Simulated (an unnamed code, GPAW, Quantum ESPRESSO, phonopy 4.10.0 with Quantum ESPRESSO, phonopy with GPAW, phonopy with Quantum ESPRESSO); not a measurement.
# RbZnBr3 (Pm-3m): converging finite-displacement phonons

Which setting is enough for the force constants of RbZnBr3 (Pm-3m)?

Method: DFT PBE, scalar-relativistic, plane waves, JTH PAW pseudopotentials (first level), in Quantum ESPRESSO 7.5.

The structure was built from a prototype and need not be the compound's stable phase.

### Step 1. Set-up

The structure is cubic, space group Pm-3m (No. 221). The conventional cell has a = 5.238 Å, b = 5.238 Å, c = 5.238 Å, α = 90.00°, β = 90.00°, γ = 90.00°. Rb has 12 Br at 3.70 Å nearest. Nearest to Zn lie 6 Br at 2.62 Å. Br has 2 Zn at 2.62 Å and 4 Rb at 3.70 Å nearest. Farther neighbours and most contacts between anions are not listed.

As a file:

```cif
data_structure
_symmetry_space_group_name_H-M 'P 1'
_symmetry_Int_Tables_number 1
_cell_length_a 5.2380
_cell_length_b 5.2380
_cell_length_c 5.2380
_cell_angle_alpha 90.000
_cell_angle_beta 90.000
_cell_angle_gamma 90.000
_cell_volume 143.71
loop_
_atom_site_label
_atom_site_type_symbol
_atom_site_fract_x
_atom_site_fract_y
_atom_site_fract_z
_atom_site_occupancy
Rb1 Rb 0.00000 0.00000 0.00000 1
Zn2 Zn 0.50000 0.50000 0.50000 1
Br3 Br 0.50000 0.50000 0.00000 1
Br4 Br 0.50000 0.00000 0.50000 1
Br5 Br 0.00000 0.50000 0.50000 1
```

### Step 2. A first look

A cheap run with smearing and empty bands tells whether the crystal has a gap, which sets the smearing width and the k meshes later on.

This step: DFT PBE, scalar-relativistic, plane waves, PAW; PAW set soft_1 (unnamed code).

Input file input.yaml:

```yaml
crystal:
  lattice:
    - [5.238, 0.0, 0.0]
    - [0.0, 5.238, 0.0]
    - [0.0, 0.0, 5.238]
  atoms:
    - { symbol: Rb, position: [0.0, 0.0, 0.0] }
    - { symbol: Zn, position: [0.5, 0.5, 0.5] }
    - { symbol: Br, position: [0.5, 0.5, 0.0] }
    - { symbol: Br, position: [0.5, 0.0, 0.5] }
    - { symbol: Br, position: [0.0, 0.5, 0.5] }
kpoints:
  mp_grid: { grid: [4, 4, 4] }
hamiltonian:
  xc: pbe
  pseudopotentials: { kind: paw, paw: { folder: soft_1 } }
scf:
  occupations: { method: gaussian, width: 0.1 }
output:
  forces: true
  stress: true
  eigenvalues: true
```

Command:

```sh
> dft run input.yaml --threads 4 --pin off --max-ram 9216MiB --backend cpu --events-out ev --progress --plain --runs-dir out
```

Numbers of over 12 decimals in the logs are rounded to 6 here.

What it wrote:

```text
Engine: dft, aarch64-unknown-linux-gnu
Pseudopotentials: kind: paw
Pseudopotential: Rb, paw, valence charge 9, recommended cutoff 420 eV (normal), soft_1/Rb.paw
Pseudopotential: Zn, paw, valence charge 12, recommended cutoff 420 eV (normal), soft_1/Zn.paw
Pseudopotential: Br, paw, valence charge 7, recommended cutoff 420 eV (normal), soft_1/Br.paw
Functional definition: PBE
  parameter kappa = 0.804
  parameter beta = 0.066725
  exchange = pbe_x(kappa = kappa, mu = beta*pi^2/3)
  correlation = pbe_c(beta = beta)
Crystal: 5 atoms, lattice volume = 143.713 Å³
Basis set: ecut = 420 eV, 2801 PW (Γ), exchange–correlation on 72×72×72 points (8 copies of the dense FFT grid, shifted against one another)
Bands: 26, of which v1, the nominal top of the filled ones, is band 21 counted from 1 (20 counted from 0)
Symmetry: 48 space group operations
Space group: Pm-3m (ITA 221), of the structure as read, at distance tolerance 5.2e-5 Å
[...]
--- Forces (eV/Å), atoms counted from 1 ---
  atom   1  Rb     0.00000000    -0.00000000     0.00000000
  atom   2  Zn     0.00000000     0.00000000     0.00000000
  atom   3  Br     0.00000000     0.00000000    -0.00000000
  atom   4  Br    -0.00000000    -0.00000000     0.00000000
  atom   5  Br     0.00000000    -0.00000000     0.00000000
  max |Σ_I F_I| component: 7.05e-29 eV/Å
--- Stress (GPa, compression-positive) ---
        1.495273      -0.000000       0.000000
        0.000000       1.495273       0.000000
        0.000000       0.000000       1.495273
  P = ⅓ Tr σ = 1.4953 GPa (14.953 kbar)
--- Band table (eV; the first three rows and the last of 10) ---
  k-point 0: bands = [... 17 lower, 2.7133, 3.0916, 3.0916, 3.0916, 3.7829, 8.2744, 9.5201, 9.5201, ... 1 higher]
  k-point 1: bands = [... 17 lower, 2.5893, 2.5893, 2.9659, 2.9659, 5.2846, 9.0968, 9.9893, 10.2430, ... 1 higher]
  k-point 2: bands = [... 17 lower, 2.4348, 2.4348, 2.8677, 2.8677, 6.9719, 9.9995, 10.4658, 11.0191, ... 1 higher]
  k-point 9: bands = [... 17 lower, 3.3084, 3.5700, 3.5700, 3.5700, 8.7268, 8.7268, 8.7268, 9.3910, ... 1 higher]
[key lines of the parts left out:]
SCF converged after 9 iterations
Free energy (F): -14941.712662 eV
Fermi energy:    3.714120 eV
```

It took 0.87 s on 4 threads of Arm Neoverse V2, shared host; peak memory 0.41 GiB; 3 s of CPU time.

Worked out from the results:

| Property | Result |
| --- | --- |
| pressure | 1.495 GPa |
| volume per atom | 28.74 Å³ |
| gap on the k-mesh | 0.2129 eV |

A gap of 0.21 eV on this mesh is too small to trust, so smearing is kept; the start stands at 1.5 GPa.

### Step 3. The level's own cell, Quantum ESPRESSO PBE

A level has its own equilibrium cell, which is sought here; levels that aren't relaxed below take the first one's cell. Plane waves with JTH PAW potentials: the basis doesn't move with the atoms and converges with the cutoff.

This step: DFT PBE, scalar-relativistic, plane waves, JTH PAW pseudopotentials (Quantum ESPRESSO 7.5).

Input file relax.py:

```python
import os
import numpy as np
from ase.io import read, write
from ase.calculators.espresso import Espresso, EspressoProfile
from ase.constraints import FixSymmetry
from ase.optimize import BFGS
from ase.filters import FrechetCellFilter

def calculator(label):
    return Espresso(profile=EspressoProfile(command='mpirun -n 4 pw.x -nk 4', pseudo_dir=os.path.abspath('pseudo')), directory=label,
                    pseudopotentials={'Rb': 'Rb.upf', 'Zn': 'Zn.upf', 'Br': 'Br.upf'}, kpts=(6, 6, 6),
                    input_data=dict(ecutwfc=68.0, ecutrho=340.0, occupations='smearing', smearing='fd', degauss=0.00735, conv_thr=1e-10,
                                    mixing_beta=0.7, electron_maxstep=200, tprnfor=True, tstress=True, disk_io='none'))

atoms = read('POSCAR')
atoms.set_constraint(FixSymmetry(atoms, symprec=1e-3))
atoms.calc = calculator('relax')
opt = BFGS(FrechetCellFilter(atoms), trajectory='relax.traj')
if not opt.run(fmax=0.002, steps=80):
    raise RuntimeError('relaxation not converged')
print('cell', atoms.cell.cellpar().round(4), 'volume per atom', round(atoms.get_volume() / len(atoms), 4))
```

Input file POSCAR:

```
Rb Zn Br
 1.0000000000000000
     5.2380000000000004    0.0000000000000000    0.0000000000000000
     0.0000000000000000    5.2380000000000004    0.0000000000000000
     0.0000000000000000    0.0000000000000000    5.2380000000000004
 Rb  Zn  Br 
   1   1   3
Direct
  0.0000000000000000  0.0000000000000000  0.0000000000000000
  0.5000000000000000  0.5000000000000000  0.5000000000000000
  0.5000000000000000  0.5000000000000000  0.0000000000000000
  0.5000000000000000  0.0000000000000000  0.5000000000000000
  0.0000000000000000  0.5000000000000000  0.5000000000000000
```

Command:

```sh
> python relax.py
```

What it wrote:

```text
[clock times left out]
Step          Energy          fmax
BFGS:    0   -14929.499414        0.275356
BFGS:    1   -14929.502524        0.260135
BFGS:    2   -14929.532631        0.032306
BFGS:    3   -14929.533142        0.000194
cell [ 5.3232  5.3232  5.3232 90.     90.     90.    ] volume per atom 30.1685
```

Hardware: 4 MPI ranks.

The steps of the relaxation:

| step | energy less that of the first step (eV) | volume (Å³) |
| --- | --- | --- |
| 1 | 0.0000 | 143.71 |
| 2 | -0.0031 | 144.05 |
| 3 | -0.0332 | 149.98 |
| 4 | -0.0337 | 150.84 |

| conventional cell, symmetrised | before | after | change |
| --- | --- | --- | --- |
| a (Å) | 5.238 | 5.323 | +1.6 % |
| b (Å) | 5.238 | 5.323 | +1.6 % |
| c (Å) | 5.238 | 5.323 | +1.6 % |
| volume (Å³/atom) | 28.74 | 30.17 | +5.0 % |

The relaxed structure:

```
CELL_PARAMETERS angstrom
5.32322 0.00000 0.00000
0.00000 5.32322 0.00000
0.00000 0.00000 5.32322
ATOMIC_POSITIONS crystal
Rb 0.00000 0.00000 0.00000
Zn 0.50000 0.50000 0.50000
Br 0.50000 0.50000 0.00000
Br 0.50000 0.00000 0.50000
Br 0.00000 0.50000 0.50000
```

Numbers from this step:

```
volume per atom : 30.17 Å³
```

The cutoff is raised for this step, since the stress converges more slowly than the forces and a low one would shrink the cell.

### Step 4. Forces on displaced atoms, Quantum ESPRESSO PBE (own cell)

At the zone centre all cells move alike, so single atoms of the unit cell are moved, by 0.02 Å along the few directions that symmetry leaves unlike. A plane-wave run of another program serves as the yardstick of the series.

Input file forces.py:

```python
import os
import numpy as np
from ase.io import read, write
from ase.calculators.espresso import Espresso, EspressoProfile
from glob import glob

def calculator(label):
    return Espresso(profile=EspressoProfile(command='mpirun -n 4 pw.x -nk 4', pseudo_dir=os.path.abspath('pseudo')), directory=label,
                    pseudopotentials={'Rb': 'Rb.upf', 'Zn': 'Zn.upf', 'Br': 'Br.upf'}, kpts=(6, 6, 6),
                    input_data=dict(ecutwfc=50.0, ecutrho=250.0, occupations='smearing', smearing='fd', degauss=0.00735, conv_thr=1e-10,
                                    mixing_beta=0.7, electron_maxstep=200, tprnfor=True, tstress=False, disk_io='none'))

forces = []
for name in sorted(glob('POSCAR-*')):
    atoms = read(name, format='vasp')
    atoms.calc = calculator(name.replace('POSCAR', 'disp'))
    forces.append(atoms.get_forces())
    print(name, 'energy', round(atoms.get_potential_energy(), 6), 'eV  largest force', round(float(abs(forces[-1]).max()), 5), 'eV/A', flush=True)
np.save('forces.npy', np.array(forces))
```

Input file POSCAR:

```
Rb Zn Br
 1.0000000000000000
     5.3232223000000003    0.0000000000000000    0.0000000000000000
     0.0000000000000000    5.3232223000000003    0.0000000000000000
     0.0000000000000000    0.0000000000000000    5.3232223000000003
 Rb  Zn  Br 
   1   1   3
Direct
  0.0000000000000000  0.0000000000000000  0.0000000000000000
  0.5000000000000000  0.5000000000000000  0.5000000000000000
  0.5000000000000000  0.5000000000000000  0.0000000000000000
  0.5000000000000000  0.0000000000000000  0.5000000000000000
  0.0000000000000000  0.5000000000000000  0.5000000000000000
```

Input file displace.py:

```python
import phonopy
from phonopy.interface.calculator import read_crystal_structure, write_supercells_with_displacements

cell, info = read_crystal_structure('POSCAR', interface_mode='vasp')
ph = phonopy.Phonopy(cell, supercell_matrix=[1, 1, 1], primitive_matrix='P')
ph.generate_displacements(distance=0.02)
write_supercells_with_displacements('vasp', ph.supercell, ph.supercells_with_displacements)
ph.save('phonopy_disp.yaml')
print(len(ph.supercells_with_displacements), 'displaced supercells of', len(ph.supercell), 'atoms')
```

Command:

```sh
> python displace.py
> python forces.py
```

What it wrote:

```text
POSCAR-001 energy -14929.534378 eV  largest force 0.0123 eV/A
POSCAR-002 energy -14929.53446 eV  largest force 0.01044 eV/A
POSCAR-003 energy -14929.534131 eV  largest force 0.03958 eV/A
```

The largest force components lie between 0.010 and 0.040 eV/Å. The forces are taken at 50 Ry, well under the cutoff of the relaxation, so they carry a larger basis error.

### Step 5. From forces to phonons, Quantum ESPRESSO PBE (own cell)

Forces over shifts give the constants, symmetry fills in the rest, and the drift of the forces is removed so that the acoustic modes vanish at Γ.

Input file phonons.py:

```python
import numpy as np
import phonopy

ph = phonopy.load('phonopy_disp.yaml', produce_fc=False, is_nac=False)
f = np.load('forces.npy')
ph.forces = f - f.mean(axis=1, keepdims=True)
ph.produce_force_constants()
ph.symmetrize_force_constants()
ph.run_qpoints([[0, 0, 0]])
print('THz', np.round(ph.qpoints.frequencies[0], 3))
ph.set_irreps([0, 0, 0], degeneracy_tolerance=0.05)
ph.show_irreps()
```

Command:

```sh
> python phonons.py
```

What it wrote:

```text
THz [-0.79  -0.79  -0.79  -0.    -0.     0.     1.512  1.512  1.512  1.515
  1.515  1.515  3.464  3.464  3.464]

-------------------------------
  Irreducible representations
-------------------------------
q-point: [0. 0. 0.]
Point group: m-3m
Point group at q-point: m-3m

Original rotation matrices:

     1         2         3         4         5         6
 --------  --------  --------  --------  --------  --------
  1  0  0  -1  0  0   0 -1  0   0  1  0  -1  0  0   1  0  0
  0  1  0   0 -1  0   1  0  0  -1  0  0   0 -1  0   0  1  0
  0  0  1   0  0 -1   0  0  1   0  0 -1   0  0  1   0  0 -1

     7         8         9        10        11        12
 --------  --------  --------  --------  --------  --------
  0  1  0   0 -1  0   1  0  0  -1  0  0   0 -1  0   0  1  0
 -1  0  0   1  0  0   0 -1  0   0  1  0  -1  0  0   1  0  0
  0  0  1   0  0 -1   0  0 -1   0  0  1   0  0 -1   0  0  1

    13        14        15        16        17        18
 --------  --------  --------  --------  --------  --------
 -1  0  0   1  0  0   0  1  0   0 -1  0   0  0  1   0  0 -1
  0  1  0   0 -1  0   1  0  0  -1  0  0   1  0  0  -1  0  0
  0  0 -1   0  0  1   0  0 -1   0  0  1   0  1  0   0 -1  0

    19        20        21        22        23        24
 --------  --------  --------  --------  --------  --------
  0  0  1   0  0 -1   0  0  1   0  0 -1   0  0  1   0  0 -1
  0 -1  0   0  1  0  -1  0  0   1  0  0   0  1  0   0 -1  0
  1  0  0  -1  0  0   0 -1  0   0  1  0  -1  0  0   1  0  0

    25        26        27        28        29        30
 --------  --------  --------  --------  --------  --------
  0  0 -1   0  0  1   0  0 -1   0  0  1   0  0 -1   0  0  1
  1  0  0  -1  0  0   0 -1  0   0  1  0  -1  0  0   1  0  0
  0 -1  0   0  1  0  -1  0  0   1  0  0   0  1  0   0 -1  0

    31        32        33        34        35        36
 --------  --------  --------  --------  --------  --------
  0  0 -1   0  0  1   0  1  0   0 -1  0   1  0  0  -1  0  0
[...]
37        38        39        40        41        42
 --------  --------  --------  --------  --------  --------
[...]
43        44        45        46        47        48
 --------  --------  --------  --------  --------  --------
[...]
Transformation matrix:

 1.000  0.000  0.000
 0.000  1.000  0.000
 0.000  0.000  1.000

Rotation matrices after transformation matrix:

     E         i        C4        S4       C4^2       sgh
 --------  --------  --------  --------  --------  --------
[...]
C4        S4       C4^2       sgh       C2        sgd
 --------  --------  --------  --------  --------  --------
[...]
C4^2       sgh       C2        sgd       C3        S6
 --------  --------  --------  --------  --------  --------
[...]
C2        sgd       C3        S6        C4        S4
 --------  --------  --------  --------  --------  --------
[...]
C3        S6        C2        sgd       C3        S6
 --------  --------  --------  --------  --------  --------
[...]
C4        S4        C3        S6        C4        S4
 --------  --------  --------  --------  --------  --------
[...]
0  1  0   0 -1  0   0  0  1   0  0 -1   0  0  1   0  0 -1
  1  0  0  -1  0  0   1  0  0  -1  0  0   0 -1  0   0  1  0

    C3        S6        C2        sgd       C3        S6
 --------  --------  --------  --------  --------  --------
  0 -1  0   0  1  0  -1  0  0   1  0  0   0 -1  0   0  1  0
  0  0  1   0  0 -1   0  0  1   0  0 -1   0  0 -1   0  0  1
 -1  0  0   1  0  0   0  1  0   0 -1  0   1  0  0  -1  0  0

    C2        sgd       C3        S6        C4        S4
 --------  --------  --------  --------  --------  --------
 -1  0  0   1  0  0   0  1  0   0 -1  0   1  0  0  -1  0  0
  0  0 -1   0  0  1   0  0 -1   0  0  1   0  0 -1   0  0  1
  0 -1  0   0  1  0  -1  0  0   1  0  0   0  1  0   0 -1  0

Character table:

  1 (  -0.790): T1u
    ( 3,   0.0) ( 3, 180.0) ( 1,   0.0) ( 1, 180.0) ( 1, 180.0) ( 1,   0.0)
    ( 1,   0.0) ( 1, 180.0) ( 1, 180.0) ( 1,   0.0) ( 1, 180.0) ( 1,   0.0)
    ( 1, 180.0) ( 1,   0.0) ( 1, 180.0) ( 1,   0.0) ( 0,   0.0) ( 0,   0.0)
    ( 1, 180.0) ( 1,   0.0) ( 0,   0.0) ( 0,   0.0) ( 1,   0.0) ( 1, 180.0)
    ( 0,   0.0) ( 0,   0.0) ( 1, 180.0) ( 1,   0.0) ( 0,   0.0) ( 0,   0.0)
    ( 1,   0.0) ( 1, 180.0) ( 0,   0.0) ( 0,   0.0) ( 1,   0.0) ( 1, 180.0)
    ( 0,   0.0) ( 0,   0.0) ( 1, 180.0) ( 1,   0.0) ( 0,   0.0) ( 0,   0.0)
    ( 1, 180.0) ( 1,   0.0) ( 0,   0.0) ( 0,   0.0) ( 1,   0.0) ( 1, 180.0)

  4 (  -0.000): T1u
    ( 3,   0.0) ( 3, 180.0) ( 1,   0.0) ( 1, 180.0) ( 1, 180.0) ( 1,   0.0)
    ( 1,   0.0) ( 1, 180.0) ( 1, 180.0) ( 1,   0.0) ( 1, 180.0) ( 1,   0.0)
    ( 1, 180.0) ( 1,   0.0) ( 1, 180.0) ( 1,   0.0) ( 0,   0.0) ( 0,   0.0)
    ( 1, 180.0) ( 1,   0.0) ( 0,   0.0) ( 0,   0.0) ( 1,   0.0) ( 1, 180.0)
    ( 0,   0.0) ( 0,   0.0) ( 1, 180.0) ( 1,   0.0) ( 0,   0.0) ( 0,   0.0)
    ( 1,   0.0) ( 1, 180.0) ( 0,   0.0) ( 0,   0.0) ( 1,   0.0) ( 1, 180.0)
    ( 0,   0.0) ( 0,   0.0) ( 1, 180.0) ( 1,   0.0) ( 0,   0.0) ( 0,   0.0)
    ( 1, 180.0) ( 1,   0.0) ( 0,   0.0) ( 0,   0.0) ( 1,   0.0) ( 1, 180.0)

  7 (   1.512): Not found. Try adjusting tolerance value in IRREPS.
[...]
13 (   3.464): T1u
    ( 3,   0.0) ( 3, 180.0) ( 1,   0.0) ( 1, 180.0) ( 1, 180.0) ( 1,   0.0)
    ( 1,   0.0) ( 1, 180.0) ( 1, 180.0) ( 1,   0.0) ( 1, 180.0) ( 1,   0.0)
    ( 1, 180.0) ( 1,   0.0) ( 1, 180.0) ( 1,   0.0) ( 0,   0.0) ( 0,   0.0)
    ( 1, 180.0) ( 1,   0.0) ( 0,   0.0) ( 0,   0.0) ( 1,   0.0) ( 1, 180.0)
    ( 0,   0.0) ( 0,   0.0) ( 1, 180.0) ( 1,   0.0) ( 0,   0.0) ( 0,   0.0)
    ( 1,   0.0) ( 1, 180.0) ( 0,   0.0) ( 0,   0.0) ( 1,   0.0) ( 1, 180.0)
    ( 0,   0.0) ( 0,   0.0) ( 1, 180.0) ( 1,   0.0) ( 0,   0.0) ( 0,   0.0)
    ( 1, 180.0) ( 1,   0.0) ( 0,   0.0) ( 0,   0.0) ( 1,   0.0) ( 1, 180.0)
```

Numbers from this step:

* highest optical zone-centre mode (no LO-TO term): 115.5 cm⁻¹
* lowest optical zone-centre mode: -26.34 cm⁻¹

No LO-TO term; unit eigenvectors of the mass-weighted matrix. The modes at Γ (shares of kinetic energy by element, %) (negative means imaginary):

| mode | frequency (cm⁻¹) | Rb % | Zn % | Br % |
| --- | --- | --- | --- | --- |
| 1 | -26.3 | 0 | 75 | 25 |
| 2 | -26.3 | 0 | 75 | 25 |
| 3 | -26.3 | 0 | 75 | 25 |
| 4 | 0.0 | 22 | 17 | 61 |
| 5 | 0.0 | 22 | 17 | 61 |
| 6 | 0.0 | 22 | 17 | 61 |
| 7 | 50.4 | 0 | 0 | 100 |
| 8 | 50.4 | 0 | 0 | 100 |
| 9 | 50.4 | 0 | 0 | 100 |
| 10 | 50.5 | 78 | 4 | 18 |
| 11 | 50.5 | 78 | 4 | 18 |
| 12 | 50.5 | 78 | 4 | 18 |
| 13 | 115.5 | 0 | 4 | 96 |
| 14 | 115.5 | 0 | 4 | 96 |
| 15 | 115.5 | 0 | 4 | 96 |

Displacements in mode 3 (-26.3 cm⁻¹), the largest set to 1:
```
Rb1  0.00  0.00  0.00
Zn2  0.00  0.27  1.00
Br3  0.00 -0.10 -0.10
Br4  0.00 -0.03 -0.36
Br5  0.00 -0.10 -0.36
```

Displacements in mode 15 (115.5 cm⁻¹), the largest set to 1:
```
Rb1  0.00  0.06 -0.03
Zn2  0.00 -0.25  0.10
Br3  0.00 -0.43 -0.40
Br4  0.00  1.00  0.17
Br5  0.00 -0.43  0.17
```

The lowest optical mode at Γ is imaginary, 26i cm⁻¹.

### Step 6. Forces on displaced atoms, k mesh 8×8×8

Forces are sums over the zone, so the k mesh is scanned at a fixed cell. Atomic orbitals (sz(dzp)) on a grid make a smaller and less complete basis than plane waves.

This step: DFT PBE, scalar-relativistic, numerical atomic orbitals (sz(dzp)), GPAW PAW setups (GPAW 26.7.0).

Input file forces.py:

```python
import os
import numpy as np
from ase.io import read, write
from gpaw import GPAW, FermiDirac
from glob import glob
from ase.parallel import parprint, world

def calculator(label):
    return GPAW(mode='lcao', basis='sz(dzp)', h=0.14, xc='PBE', kpts={'size': (8, 8, 8), 'gamma': True},
                occupations=FermiDirac(0.1), convergence={'density': 1e-7}, maxiter=200, txt=label + '.txt')

forces = []
for name in sorted(glob('POSCAR-*')):
    atoms = read(name, format='vasp')
    atoms.calc = calculator(name.replace('POSCAR', 'disp'))
    forces.append(atoms.get_forces())
    parprint(name, 'energy', round(atoms.get_potential_energy(), 6), 'eV  largest force', round(float(abs(forces[-1]).max()), 5), 'eV/A', flush=True)
if world.rank == 0:
    np.save('forces.npy', np.array(forces))
```

POSCAR is that of step 4.

displace.py is that of step 4.

Command:

```sh
> python displace.py
> mpirun -n 4 gpaw python forces.py
```

What it wrote:

```text
POSCAR-001 energy -10.349135 eV  largest force 0.01882 eV/A
POSCAR-002 energy -10.349016 eV  largest force 0.04665 eV/A
```

The run was cut off at its time limit.

The time allotted to this level ran out, so this level gives no phonons.

### Step 7. Displaced cells, k mesh 2×2×2

forces.py: that of step 6 with these lines changed.

```diff
@@ -8,3 +8,3 @@
 def calculator(label):
-    return GPAW(mode='lcao', basis='sz(dzp)', h=0.14, xc='PBE', kpts={'size': (8, 8, 8), 'gamma': True},
+    return GPAW(mode='lcao', basis='sz(dzp)', h=0.14, xc='PBE', kpts={'size': (2, 2, 2), 'gamma': True},
                 occupations=FermiDirac(0.1), convergence={'density': 1e-7}, maxiter=200, txt=label + '.txt')
```

POSCAR is that of step 6.

displace.py is that of step 6.

What it wrote:

```text
POSCAR-001 energy -10.216142 eV  largest force 0.01819 eV/A
POSCAR-002 energy -10.215967 eV  largest force 0.05404 eV/A
POSCAR-003 energy -10.21585 eV  largest force 0.06991 eV/A
```

The largest force components lie between 0.018 and 0.070 eV/Å.

(Continued in part 2 of 2.)

[Host names and launcher messages were left out of these logs when they were recorded.]

[Logs are printed without paths, hosts, clocks, repeated set-up lines and the standing remarks that a program may print on its own settings, such as how far it seeks lower states.]

[Hosts, paths, dates, database ids (printed as entryN), source tags and the programs' standing remarks are cut or masked in the printed files.]
